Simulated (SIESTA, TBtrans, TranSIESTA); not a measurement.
# 2 layers of Au in Li(100), on the host's in-plane sites (relaxed at zero bias, lead layers held): electron transport, part 3 of 4

Which level of theory is enough for the transmission of 2 layers of Au in Li(100), on the host's in-plane sites (relaxed at zero bias, lead layers held)? The current runs along the third cell vector; the first and last atoms are layers of the leads.

SIESTA 5.4.2, TranSIESTA 5.4.2 and TBtrans 5.4.2; PBE, numerical atomic orbitals (DZP), PseudoDojo norm-conserving files converted to PSML; other levels are named step by step (the session's first sound run).

So far, conductance (G₀): step 6 (transmission at zero bias, case basis DZ) 0.899. Also open channels of the lead: step 6 1.23.

## Step 7: Self-consistent junction, 0 V

This step: PBE, numerical atomic orbitals (TZP), PseudoDojo norm-conserving files converted to PSML; open system by non-equilibrium Green functions (TranSIESTA 5.4.2).

Changed here: basis TZP. A smaller basis is cheaper as a rule and a larger one more complete; the conductance shows what that is worth. The electrode was run again at this level first.

Contents of DEV.fdf:

```
SystemLabel DEV
NumberOfAtoms 14
NumberOfSpecies 2
%block ChemicalSpeciesLabel
  1 3 Li
  2 79 Au
%endblock ChemicalSpeciesLabel
LatticeConstant 1.0 Ang
%block LatticeVectors
  3.440000 0.000000 0.000000
  0.000000 3.440000 0.000000
  0.000000 0.000000 23.703806
%endblock LatticeVectors
AtomicCoordinatesFormat Ang
%block AtomicCoordinatesAndAtomicSpecies
  0.000000 0.000000 0.860000 1
  1.720000 1.720000 2.580000 1
  0.000000 0.000000 4.300000 1
  1.720000 1.720000 6.020000 1
  0.000000 0.000000 8.131715 1
  1.720000 1.720000 9.924149 1
  -0.000000 -0.000000 10.991265 2
  1.720000 1.720000 12.712578 2
  -0.000000 0.000000 13.779719 1
  1.720000 1.720000 15.572144 1
  0.000000 0.000000 17.683806 1
  1.720000 1.720000 19.403806 1
  0.000000 0.000000 21.123806 1
  1.720000 1.720000 22.843806 1
%endblock AtomicCoordinatesAndAtomicSpecies
XC.Functional GGA
XC.Authors PBE
PAO.BasisSize TZP
PAO.EnergyShift 0.01 Ry
PAO.SplitNorm 0.15
Mesh.Cutoff 300 Ry
ElectronicTemperature 300 K
Spin non-polarized
MaxSCFIterations 200
SCF.MustConverge true
SCF.DM.Tolerance 0.002
SCF.H.Tolerance 0.03 eV
TS.SCF.DM.Tolerance 0.0001
TS.SCF.H.Tolerance 2.205e-04 Ry
SCF.Mixer.Method Pulay
SCF.Mixer.Weight 0.05
SCF.Mixer.History 10
WriteMullikenPop 1
PAO.Polarization.NonPerturbative true
%block kgrid.MonkhorstPack
  8 0 0 0.0
  0 8 0 0.0
  0 0 2 0.0
%endblock kgrid.MonkhorstPack
%block TS.Elecs
  Left
  Right
%endblock TS.Elecs
%block TS.Elec.Left
  HS ELEC.TSHS
  DM-init bulk
  chemical-potential Left
  semi-inf-direction -A3
  electrode-position 1
  bulk true
  Eta 0.0001 eV
  Out-of-core true
  tbt.Out-of-core false
%endblock TS.Elec.Left
%block TS.Elec.Right
  HS ELEC.TSHS
  DM-init bulk
  chemical-potential Right
  semi-inf-direction +A3
  electrode-position end -1
  bulk true
  Eta 0.0001 eV
  Out-of-core true
  tbt.Out-of-core false
%endblock TS.Elec.Right
%block TS.ChemPots
  Left
  Right
%endblock TS.ChemPots
%block TS.ChemPot.Left
  mu V/2
  contour.eq
    begin
      C-Left
      T-Left
    end
%endblock TS.ChemPot.Left
%block TS.Contour.C-Left
  part circle
  from -130.0 eV + V/2 to -10 kT + V/2
  points 40
  method g-legendre
%endblock TS.Contour.C-Left
%block TS.Contour.T-Left
  part tail
  from prev to inf
  points 10
  method g-fermi
%endblock TS.Contour.T-Left
%block TS.ChemPot.Right
  mu -V/2
  contour.eq
    begin
      C-Right
      T-Right
    end
%endblock TS.ChemPot.Right
%block TS.Contour.C-Right
  part circle
  from -130.0 eV - V/2 to -10 kT - V/2
  points 40
  method g-legendre
%endblock TS.Contour.C-Right
%block TS.Contour.T-Right
  part tail
  from prev to inf
  points 10
  method g-fermi
%endblock TS.Contour.T-Right
TS.Elecs.Neglect.Principal true
TS.Contours.Eq.Pole 2.5 eV
%block TS.Contours.nEq
  neq
%endblock TS.Contours.nEq
%block TS.Contour.nEq.neq
  part line
  from -|V|/2 - 5 kT to |V|/2 + 5 kT
  delta 0.02 eV
  method mid-rule
%endblock TS.Contour.nEq.neq
Diag.ParallelOverK true
SaveElectrostaticPotential true
DM.UseSaveDM true
SolutionMethod transiesta
TS.Voltage 0 eV
TS.SCF.dQ.Converge false
TS.Contours.nEq.Eta 0.005 eV
```

Run with:

```
$ OMP_NUM_THREADS=1 mpirun -n 4 siesta DEV.fdf > tzp.scf0.out
```

The log of the run:

```text
[set-up: chosen lines alone; mixer, timer, moment and ruler lines and repeats of a warning are left out throughout]
                           *  WELCOME TO SIESTA  *
reinit: Reading from file DEV.fdf
reinit: System Label: DEV
Semicore shell(s) with  2 electrons included in the valence for Li
Semicore shell(s) with  8 electrons included in the valence for Au
# WARNING: This information might be incomplete!
siesta: System type = bulk
initatomlists: Number of atoms, orbitals, and projectors:     14   134   146
redata: Spin configuration                          = none
redata: Mesh Cutoff                                 =   300.0000 Ry
redata: Max. number of SCF Iter                     =      200
Total number of electrons:    74.000000
siesta: k-grid: Number of k-points = 77
Electrode: Left has very few k-points in the semi-infinite direction, at least 20 is recommended.
ts: Voltage                                         =    0.0000 Volts
ts: Electronic temperature                          =  300.000000 K
ts: Solution method                                 =    BTD
ts:           >> Electrodes <<
ts: >> Left
ts:   Semi-infinite direction for electrode         = negative wrt. E3
ts:   Chemical shift                                =    0.000000 eV
ts:   Electronic temperature                        =  300.000000 K
ts:   Bulk H, S in electrode region                 =    T
ts: >> Right
ts:   Semi-infinite direction for electrode         = positive wrt. E3
ts:   Chemical shift                                =    0.000000 eV
ts:   Electronic temperature                        =  300.000000 K
ts:   Bulk H, S in electrode region                 =    T
ts:            >> Residual contour <<
ts:    Number of poles                              =   16
ts:          >> Equilibrium contour <<
 Left principal cell is extending out with 64 elements:
    Atom 4 connects with atom 1
    Orbital 27 connects with orbital 6
    Hamiltonian value: |H(27,2946)|@R=2 =  0.223E-02 eV
    Overlap          :  S(27,2946)|@R=2 = -0.655E-05
 Right principal cell is extending out with 64 elements:
    Atom 1 connects with atom 4
    Orbital 6 connects with orbital 27
    Hamiltonian value: |H(6,4143)|@R=-2 =  0.223E-02 eV
    Overlap          :  S(6,4143)|@R=-2 = -0.655E-05
Attempting to read DM, EDM from TSDE file... Failed...
Attempting to read DM from file... Failed...
transiesta: Initialization run using siesta
InitMesh: MESH = 36 x 36 x 250 = 324000
InitMesh: Mesh cutoff (required, used) =   300.000   302.684 Ry
[...]
iscf     Eharris(eV)        E_KS(eV)     FreeEng(eV)     dDmax    Ef(eV) dHmax(eV)
   scf:    1    -6497.320897    -9125.226992    -9125.247115  1.402599 -4.127106426.249906
   scf:    2    -4677.282439    -9211.574547    -9211.578960  3.167050-15.318105412.311020
   scf:    3   -10507.362341    -9952.896140    -9952.906318  2.362018 -8.654523255.275998
   scf:    4    -8567.078539    -9327.528397    -9327.539421  2.011963-14.701985391.341081
   scf:    5   -10178.544573   -10294.099538   -10294.110077  2.083142 -3.233670 75.699654
[... further lines left out ...]
ts-scf:  198    -8121.053062    -7371.655814    -7371.655814202.753841 -6.014426449.249572
ts-q:    74.811    11.280   -17.842    11.280   -24.725 -0.185E+02
ts-scf:  199    -8402.503605    -9375.863987    -9375.863987299.612004 -6.014426322.234724
ts-q:    72.076    11.280     1.068    11.280   -34.946 -0.125E+02
ts-scf:  200      892.260222    -5422.860014    -5422.860014302.540923 -6.014426588.358908
SCF_NOT_CONV: SCF did not converge in maximum number of steps (required).
[...]
Stopping Program from Node:    0
```

Run time: 5.9 min. Hardware: 4 MPI ranks of Arm Neoverse V2, shared host; peak memory 0.91 GiB.

The run stopped without converging, so none of its numbers is a property of the system.

The cycle did not converge within its cap.

## Step 8: The junction at zero bias

This step: PBE, numerical atomic orbitals (DZP), PseudoDojo norm-conserving files converted to PSML; open system by non-equilibrium Green functions (TranSIESTA 5.4.2).

Changed here: energy shift 0.02 Ry. The energy shift sets how far the orbitals reach: a smaller one gives longer tails, which matter for tunnelling. The electrode was run again at this level first.

Changes to DEV.fdf since step 7:

```diff
@@ -32,4 +32,4 @@
 XC.Authors PBE
-PAO.BasisSize TZP
-PAO.EnergyShift 0.01 Ry
+PAO.BasisSize DZP
+PAO.EnergyShift 0.02 Ry
 PAO.SplitNorm 0.15
```

Run with:

```
$ OMP_NUM_THREADS=1 mpirun -n 4 siesta DEV.fdf > short.scf0.out
```

The log of the run:

```text
[...]
initatomlists: Number of atoms, orbitals, and projectors:     14   110   146
siesta: k-grid: Number of k-points = 77
ts: Voltage                                         =    0.0000 Volts
Attempting to read DM, EDM from TSDE file... Failed...
Attempting to read DM from file... Failed...
InitMesh: MESH = 36 x 36 x 250 = 324000
[...]
iscf     Eharris(eV)        E_KS(eV)     FreeEng(eV)     dDmax    Ef(eV) dHmax(eV)
[...]
ts-scf:   24    14911.695355    14911.696926    14911.696926  0.000081 -5.366806  1.841925
ts-q:     0.014    11.301    -0.020    11.301    -0.020 -0.507E+02
ts-scf:   25    14911.695408    14911.696949    14911.696949  0.000078 -5.366806  1.749216
ts-q:     0.014    11.301    -0.020    11.301    -0.020 -0.507E+02
ts-scf:   26    14911.668554    14911.697377    14911.697377  0.001469 -5.366806  0.005365
ts-q:     0.014    11.301    -0.020    11.301    -0.020 -0.507E+02
ts-scf:   27    14911.697288    14911.697398    14911.697398  0.000005 -5.366806  0.000186
[...]
SCF Convergence by DM+H criterion
max |DM_out - DM_in|         :     0.0000046306
max |H_out - H_in|      (eV) :     0.0001858596
     Q(TS) - Q(dev)          :   -50.7243173265
SCF cycle converged after 27 iterations
Total charge                  [Q]  :     23.27568
Excess charge                [dQ]  : -5.07243E+01
siesta:         Total =   15036.434514
siesta:         Fermi =      -5.366806
Job completed
```

The job ended after 70 s (4 MPI ranks; peak memory 0.8 GiB).

The run finished with changed settings (shift = 0.02); it serves as a test.

The cycle met its tolerances with 51 electrons missing, so this case is not a sound solution and its transmission is not used. The charge balance is the check that shows it.

The two runs compared:

| quantity | this run | sound run | difference |
| --- | --- | --- | --- |
| orbitals | 110 | 68 | 42 |
| excess charge of the open region (e) | -50.7 | 0.0128 | -50.7 |

The two runs differ clearly in the excess charge of the open region: -50.7 e against 0.0128 e.

## Step 9: T(E) at 0 V

This step: PBE, numerical atomic orbitals (DZP), PseudoDojo norm-conserving files converted to PSML; open system by non-equilibrium Green functions (TBtrans 5.4.2).

Contents of TBT.fdf:

```
TS.Voltage 0 eV
%block TBT.k
  14 0 0 0.0
  0 14 0 0.0
  0 0 1 0.0
%endblock TBT.k
%block TBT.Contour.line
  from -1.02 eV to 1.02 eV
  delta 0.04 eV
  method mid-rule
%endblock TBT.Contour.line
TBT.T.Bulk true
TBT.DOS.Gf true
TBT.T.Eig 0
TBT.Elecs.Eta 0.0001 eV
%include DEV.fdf
```

Run with:

```
$ OMP_NUM_THREADS=1 mpirun -n 4 tbtrans TBT.fdf > short.tbt0.out
```

The log of the run:

```text
[set-up: chosen lines alone; mixer, timer, moment and ruler lines and repeats of a warning are left out throughout]
                           *  WELCOME TO TBtrans  *
reinit: Reading from file TBT.fdf
reinit: System Label: DEV
tbt: Number of transport k-points = 100
tbt: Electronic temperature (reference)             =  300.0000 K
tbt: No applied bias
tbt:           >> Electrodes <<
tbt: >> Left
tbt:   Chemical shift                               =    0.000000 eV
tbt:   Electronic temperature                       =  300.000000 K
tbt:   Electrode self-energy imaginary Eta          =  0.1000E-03 eV
tbt: >> Right
tbt:   Chemical shift                               =    0.000000 eV
tbt:   Electronic temperature                       =  300.000000 K
tbt:   Electrode self-energy imaginary Eta          =  0.1000E-03 eV
ts:              >> TBtrans contour <<
 Left principal cell is perfect!
 Right principal cell is perfect!
Region (6): [A]-device
  [ 5 -- 10 ]
  [ 1 -- 4 ]
  [ 5 -- 9 ]
  [ 11 -- 14 ]
  [ 6 -- 10 ]
Region (2): [TRI] device region
tbt: [memory] sum of electrode and sparse: 1.603 MB
tbt: Estimated file size of DEV.TBT.nc: 2.205 MB
[...]
Currents (ensure entire Fermi function window):
Left -> Right, V [V] / I [A]:  0.00000     V /  0.00000     A
Left -> Right, V [V] / P [W]:  0.00000     V /  0.00000     W
```

Elapsed: 4.3 s, on 4 MPI ranks; peak memory 0.17 GiB.

The run finished with changed settings (shift = 0.02); it serves as a test.

The cycle met its tolerances with 51 electrons missing, so this case is not a sound solution and its transmission is not used. The charge balance is the check that shows it.

The two runs compared:

| quantity | this run | sound run | difference |
| --- | --- | --- | --- |
| transmission at the Fermi level | 3.534e-4 | 0.90657 | -0.906 |
| open channels of the lead | 1.2291 | 1.2289 | 1.9e-4 |
| conductance (G₀) | 3.519e-4 | 0.89944 | -0.899 |
| conductance per area (S/m²) | 2.304e11 | 5.889e14 | -5.9e14 |

The two runs differ clearly in the transmission at the Fermi level: 3.5e-4 against 0.907.

## Step 10: The junction at zero bias, case periodic cell

This step: PBE, numerical atomic orbitals (DZP), PseudoDojo norm-conserving files converted to PSML; periodic run of the junction (SIESTA 5.4.2).

Changed here: periodic cell. A periodic run needs no contour and no self-energies in its cycle; at zero bias it agrees with the open one where the leads screen well.

Changes to DEV.fdf since step 8:

```diff
@@ -33,3 +33,3 @@
 PAO.BasisSize DZP
-PAO.EnergyShift 0.02 Ry
+PAO.EnergyShift 0.01 Ry
 PAO.SplitNorm 0.15
@@ -40,6 +40,4 @@
 SCF.MustConverge true
-SCF.DM.Tolerance 0.002
-SCF.H.Tolerance 0.03 eV
-TS.SCF.DM.Tolerance 0.0001
-TS.SCF.H.Tolerance 2.205e-04 Ry
+SCF.DM.Tolerance 0.0001
+SCF.H.Tolerance 0.001 eV
 SCF.Mixer.Method Pulay
@@ -138,5 +136,3 @@
 DM.UseSaveDM true
-SolutionMethod transiesta
-TS.Voltage 0 eV
-TS.SCF.dQ.Converge false
-TS.Contours.nEq.Eta 0.005 eV
+SolutionMethod diagon
+TS.HS.Save true
```

Run with:

```
$ OMP_NUM_THREADS=1 mpirun -n 4 siesta DEV.fdf > periodic.scf0.out
```

The log of the run:

```text
[...]
initatomlists: Number of atoms, orbitals, and projectors:     14   110   146
siesta: k-grid: Number of k-points = 77
Attempting to read DM from file... Failed...
InitMesh: MESH = 36 x 36 x 250 = 324000
[...]
iscf     Eharris(eV)        E_KS(eV)     FreeEng(eV)     dDmax    Ef(eV) dHmax(eV)
[...]
scf:   33   -10414.618538   -10414.618538   -10414.631244  0.000046 -5.497865  0.004347
   scf:   34   -10414.618502   -10414.618525   -10414.631237  0.000077 -5.497659  0.017506
   scf:   35   -10414.618544   -10414.618538   -10414.631244  0.000043 -5.497859  0.001946
   scf:   36   -10414.618538   -10414.618538   -10414.631244  0.000017 -5.497836  0.000384
[...]
SCF Convergence by DM+H criterion
max |DM_out - DM_in|         :     0.0000165283
max |H_out - H_in|      (eV) :     0.0003841216
SCF cycle converged after 36 iterations
siesta:         Total =  -10414.618538
siesta:         Fermi =      -5.497836
Job completed
```

Elapsed: 29 s, on 4 MPI ranks; peak memory 0.86 GiB.

Counted from each run's Fermi level, the end layer's on-site energies lie 0.094 eV from those of the bulk electrode, a step that scatters a little.

## Step 11: Transmission at zero bias, case periodic cell

This step: PBE, numerical atomic orbitals (DZP), PseudoDojo norm-conserving files converted to PSML; Hamiltonian of the periodic cell between leads' self-energies (TBtrans 5.4.2).

Changes to TBT.fdf since step 9:

```diff
@@ -1,2 +1,3 @@
 TS.Voltage 0 eV
+TBT.HS DEV.TSHS
 %block TBT.k
```

Run with:

```
$ OMP_NUM_THREADS=1 mpirun -n 4 tbtrans TBT.fdf > periodic.tbt0.out
```

The log of the run:

```text
[set-up: chosen lines alone; mixer, timer, moment and ruler lines and repeats of a warning are left out throughout]
                           *  WELCOME TO TBtrans  *
reinit: Reading from file TBT.fdf
reinit: System Label: DEV
tbt: Number of transport k-points = 100
tbt: Electronic temperature (reference)             =  300.0000 K
tbt: No applied bias
tbt:           >> Electrodes <<
tbt: >> Left
tbt:   Chemical shift                               =    0.000000 eV
tbt:   Electronic temperature                       =  300.000000 K
[...]
Overlap          :  S(23,2357)|@R=2 = -0.655E-05
 Right principal cell is extending out with 64 elements:
    Atom 1 connects with atom 4
    Orbital 5 connects with orbital 23
    Hamiltonian value: |H(5,3551)|@R=-2 =  0.223E-02 eV
    Overlap          :  S(5,3551)|@R=-2 = -0.655E-05
Region (6): [A]-device
  [ 5 -- 10 ]
  [ 1 -- 4 ]
  [ 5 -- 10 ]
  [ 11 -- 14 ]
  [ 5 -- 10 ]
Region (2): [TRI] device region
tbt: [memory] sum of electrode and sparse: 2.065 MB
tbt: Estimated file size of DEV.TBT.nc: 2.206 MB
[...]
Currents (ensure entire Fermi function window):
Left -> Right, V [V] / I [A]:  0.00000     V /  0.00000     A
Left -> Right, V [V] / P [W]:  0.00000     V /  0.00000     W
```

It took 4.5 s on 4 MPI ranks; peak memory 0.18 GiB.

One spin. The transmission by energy, zero at the Fermi level:

| energy (eV) | transmission |
| --- | --- |
| -1.000 | 0.337 |
| -0.960 | 0.349 |
| -0.880 | 0.379 |
| -0.840 | 0.387 |
| -0.800 | 0.391 |
| -0.720 | 0.406 |
| -0.680 | 0.408 |
| -0.640 | 0.415 |
| -0.560 | 0.426 |
| -0.520 | 0.426 |
| -0.440 | 0.430 |
| -0.400 | 0.442 |
| -0.360 | 0.453 |
| -0.280 | 0.473 |
| -0.240 | 0.447 |
| -0.200 | 0.464 |
| -0.120 | 0.493 |
| -0.080 | 0.520 |
| -0.040 | 0.502 |
| 0.000 | 0.502 |
| 0.040 | 0.504 |
| 0.080 | 0.504 |
| 0.120 | 0.503 |
| 0.200 | 0.504 |
| 0.240 | 0.507 |
| 0.280 | 0.511 |
| 0.360 | 0.515 |
| 0.400 | 0.522 |
| 0.440 | 0.516 |
| 0.520 | 0.532 |
| 0.560 | 0.521 |
| 0.640 | 0.513 |
| 0.680 | 0.508 |
| 0.720 | 0.504 |
| 0.800 | 0.515 |
| 0.840 | 0.497 |
| 0.880 | 0.493 |
| 0.960 | 0.486 |
| 1.000 | 0.486 |

The conductance is 0.504 G0, 0.56 times that of the case basis DZ. Per area that is a resistance of 0.00303 Ω µm², or 1.79 fΩ m² once the contact resistance of the lead's 1.225 channels (thermal mean) is taken off.

## Step 12: Levels compared

This step: transmission of one junction over levels of basis, functional and code, with cost (SIESTA post-processed).

The levels are set side by side. They share one geometry, unless a row names other leads, so they differ by the settings that each row names.

Times from shared hosts; unsound rungs are left out. Ladder, by row:

| level | program | T at E_F, sum over listed spins | conductance (G0) | r.m.s. of T(E) from the first row | core-minutes, all zero-bias steps |
| --- | --- | --- | --- | --- | --- |
| basis DZ | TBtrans | 0.9066 | 0.8994 | 0 | 2.58 |
| periodic cell | TBtrans | 0.5018 | 0.5035 | 0.4415 | 2.45 |

1e-10 stands for smaller values and for energies where a level's lead has no channel. Table of transmission by energy, zero at the Fermi level:

| energy (eV) | basis DZ | periodic cell |
| --- | --- | --- |
| -1.000 | 0.573 | 0.337 |
| -0.960 | 0.583 | 0.349 |
| -0.880 | 0.606 | 0.379 |
| -0.840 | 0.623 | 0.387 |
| -0.800 | 0.634 | 0.391 |
| -0.720 | 0.649 | 0.406 |
| -0.680 | 0.659 | 0.408 |
| -0.640 | 0.664 | 0.415 |
| -0.560 | 0.685 | 0.426 |
| -0.520 | 0.706 | 0.426 |
| -0.440 | 0.730 | 0.430 |
| -0.400 | 0.743 | 0.442 |
| -0.360 | 0.758 | 0.453 |
| -0.280 | 0.755 | 0.473 |
| -0.240 | 0.806 | 0.447 |
| -0.200 | 0.824 | 0.464 |
| -0.120 | 0.863 | 0.493 |
| -0.080 | 0.881 | 0.520 |
| -0.040 | 0.858 | 0.502 |
| 0.000 | 0.907 | 0.502 |
| 0.040 | 0.921 | 0.504 |
| 0.080 | 0.938 | 0.504 |
| 0.120 | 0.961 | 0.503 |
| 0.200 | 0.988 | 0.504 |
| 0.240 | 0.959 | 0.507 |
| 0.280 | 1.01 | 0.511 |
| 0.360 | 1.04 | 0.515 |
| 0.400 | 1.05 | 0.522 |
| 0.440 | 1.06 | 0.516 |
| 0.520 | 1.07 | 0.532 |
| 0.560 | 1.07 | 0.521 |
| 0.640 | 1.09 | 0.513 |
| 0.680 | 1.10 | 0.508 |
| 0.720 | 1.11 | 0.504 |
| 0.800 | 1.13 | 0.515 |
| 0.840 | 1.13 | 0.497 |
| 0.880 | 1.14 | 0.493 |
| 0.960 | 1.14 | 0.486 |
| 1.000 | 1.14 | 0.486 |

(Continued in part 4 of 4.)

[Logs are printed without paths, hosts, clocks, repeated set-up lines and the standing remarks that a program may print on its own settings, such as how far it seeks lower states.]

[Hosts, paths, dates, database ids (printed as entryN), source tags and the programs' standing remarks are cut or masked in the printed files.]

[The hand estimate by Mott's formula is printed only where it lies within 25 % of the full integral.]
